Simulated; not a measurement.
# Converging the field response of a ZnF2 (110) film, part 2 of 2

Which settings does the induced dipole of a ZnF2 (110) film need, and which can be cut?

Plane-wave DFT, PBE, built-in PAW (the session's first sound run).

So far, equivalent conductor thickness p/(ε₀AE) (Å): step 2 (single point, setting first choice, PBE) 6.27; step 16 (run, box 27.3 Å (run 7), PBE) 6.25; step 17 (single point, box 27.3 Å (run 5), PBE) 6.27; step 18 (run, box 27.3 Å (run 8), PBE) 6.27; step 19 (LDA) 6.34.

### 20. Run, box 27.3 Å (run 10)

This step: plane-wave DFT, r2SCAN, built-in PAW.

The input, input.yaml:

```yaml
crystal:
  lattice:
    - [3.134, 0.0, 0.0]
    - [0.0, 6.6524606, 0.0]
    - [0.0, 0.0, 27.2735300728]
  atoms:
    - { symbol: F, position: [0.0, 0.5, 0.3299902864] }
    - { symbol: Zn, position: [0.0, 0.0, 0.3780418123] }
    - { symbol: Zn, position: [0.5, 0.5, 0.3780418123] }
    - { symbol: F, position: [0.5, 0.803, 0.3780418123] }
    - { symbol: F, position: [0.5, 0.197, 0.3780418123] }
    - { symbol: F, position: [0.0, 0.5, 0.4260933383] }
    - { symbol: F, position: [0.0, 0.0, 0.4519484741] }
    - { symbol: Zn, position: [0.0, 0.5, 0.5] }
    - { symbol: Zn, position: [0.5, 0.0, 0.5] }
    - { symbol: F, position: [0.5, 0.303, 0.5] }
    - { symbol: F, position: [0.5, 0.697, 0.5] }
    - { symbol: F, position: [0.0, 0.0, 0.5480515259] }
    - { symbol: F, position: [0.0, 0.5, 0.5739066617] }
    - { symbol: Zn, position: [0.0, 0.0, 0.6219581877] }
    - { symbol: Zn, position: [0.5, 0.5, 0.6219581877] }
    - { symbol: F, position: [0.5, 0.803, 0.6219581877] }
    - { symbol: F, position: [0.5, 0.197, 0.6219581877] }
    - { symbol: F, position: [0.0, 0.5, 0.6700097136] }
kpoints:
  mp_grid: { grid: [8, 4, 1] }
hamiltonian:
  xc: r2scan
scf:
  occupations: { method: fixed }
  convergence: { dr2_threshold: 1.0e-10 }
efield:
  axis: 3
  dipole_correction: true
  ramp_position: 0.97
  ramp_width: 0.06
  amplitude: 0.1
output:
  write_potential: true
  write_density: true
  volumetric_format: npy
```

Run with:

```
> dft run input.yaml --threads 4 --pin off --max-ram 6144MiB --backend cpu --events-out ev --progress --plain --runs-dir out
```

Run time: 30 s. Hardware: 4 threads of Intel Xeon Platinum 8559C (Emerald Rapids), shared host; peak memory 2.9 GiB; 2 min of CPU time.

The dipole corresponds to a conductor 6.002 Å thick, -4.22 % from the first choice, at 1.8 times its CPU time.

### 21. Run, box 27.3 Å (run 11)

This step: plane-wave DFT, PBE, norm-conserving.

Changes to input.yaml since step 20:

```diff
@@ -27,3 +27,4 @@
 hamiltonian:
-  xc: r2scan
+  xc: pbe
+  pseudopotentials: { kind: nc }
 scf:
```

Run time: 1.9 min. Hardware: 4 threads; peak memory 4 GiB; 6.9 min of CPU time.

The dipole corresponds to a conductor 6.264 Å thick, -0.03 % from the first choice, at 6.3 times its CPU time.

### 22. Single point, box 27.3 Å (run 6)

This step: plane-wave DFT, PBE, JTH PAW.

Changes to input.yaml since step 21:

```diff
@@ -28,3 +28,3 @@
   xc: pbe
-  pseudopotentials: { kind: nc }
+  pseudopotentials: { kind: paw, source: jth }
 scf:
```

It took 2.2 min on 4 threads; peak memory 4.9 GiB; 7.9 min of CPU time.

The dipole corresponds to a conductor 6.231 Å thick, -0.57 % from the first choice, at 7.2 times its CPU time.

### 23. The series together

Times are for 4 threads of Intel Xeon Platinum 8559C (Emerald Rapids), shared host. The series side by side:

```
no.                         setting  equivalent conductor thickness p/(ε₀AE) (Å)     time  memory (GiB)
  1                    first choice                                        6.266     17 s           1.8
  2                   cutoff 250 eV                                        6.134    7.5 s           1.1
  3                   cutoff 330 eV                                        6.255     11 s           1.4
  4                   cutoff 600 eV                                        6.266     31 s           2.8
  5                        mesh 1x1                                        6.861    1.7 s          0.61
  6                        mesh 2x1                                        6.378    2.5 s          0.92
  7                        mesh 4x2                                        6.269      6 s           1.3
  8                       mesh 16x8                                        6.266     54 s           3.0
  9                     vacuum 10 Å                                        6.266     12 s           1.4
 10                     vacuum 14 Å                                        6.267     15 s           1.6
 11                     vacuum 26 Å                                        6.265     23 s           2.3
 12                 field 0.005 V/Å                                        6.266     17 s           1.9
 13                  field 0.03 V/Å                                        6.266     17 s           1.9
 14                   field 0.3 V/Å                                        6.269     18 s           1.9
 15          SCF threshold 1e-04 eV                                        6.249     15 s           1.8
 16          SCF threshold 1e-06 eV                                        6.267     15 s           1.8
 17          SCF threshold 1e-08 eV                                        6.266     16 s           1.9
 18        LDA, built-in PAW (420 eV)                                        6.340     18 s           1.8
 19     r2SCAN, built-in PAW (500 eV)                                        6.002     30 s           2.9
 20  PBE, norm-conserving (1320 eV)                                        6.264  1.9 min           4.0
 21          PBE, JTH PAW (1500 eV)                                        6.231  2.2 min           4.9
```

### 24. What came out

- equivalent conductor thickness, first choice: 6.266 Å
- equivalent conductor thickness, cutoff 250 eV: 6.134 Å
- equivalent conductor thickness, cutoff 600 eV: 6.266 Å
- equivalent conductor thickness, mesh 1x1: 6.861 Å
- equivalent conductor thickness, mesh 2x1: 6.378 Å
- equivalent conductor thickness, vacuum 26 Å: 6.265 Å
- equivalent conductor thickness, LDA, built-in PAW (420 eV): 6.340 Å
- equivalent conductor thickness, r2SCAN, built-in PAW (500 eV): 6.002 Å

What this shows: The first choice gives 6.27 Å. Numerical settings off by more than 1 % against it: cutoff 250 eV (-2.1 %), mesh 1x1 (+9.5 %) and mesh 2x1 (+1.8 %). The cheapest single change that stays within 0.5 % is mesh 4x2, at 34 % of the CPU time. Functionals and files move it by +1.2 % (LDA, built-in PAW (420 eV)), -4.2 % (r2SCAN, built-in PAW (500 eV)), under 0.1 % (PBE, norm-conserving (1320 eV)) and -0.6 % (PBE, JTH PAW (1500 eV)). The film is symmetric and its atoms are held, so the dipole is the electronic response to the field alone. Times of a few seconds on a shared host rank the settings only roughly. In 1 run of the series (cutoff 250 eV) the program warns that electrons reach the sawtooth's ramp, which makes dipole and work function less sure.

[Logs are printed without paths, hosts, clocks, repeated set-up lines and the standing remarks that a program may print on its own settings, such as how far it seeks lower states.]

[Hosts, paths, dates, database ids (printed as entryN), source tags and the programs' standing remarks are cut or masked in the printed files.]

[Maps of the electrostatic potential energy from the program leave out the sawtooth potential of an applied field or a dipole correction, so their vacuum need not be flat; planar profiles and work functions include it.]
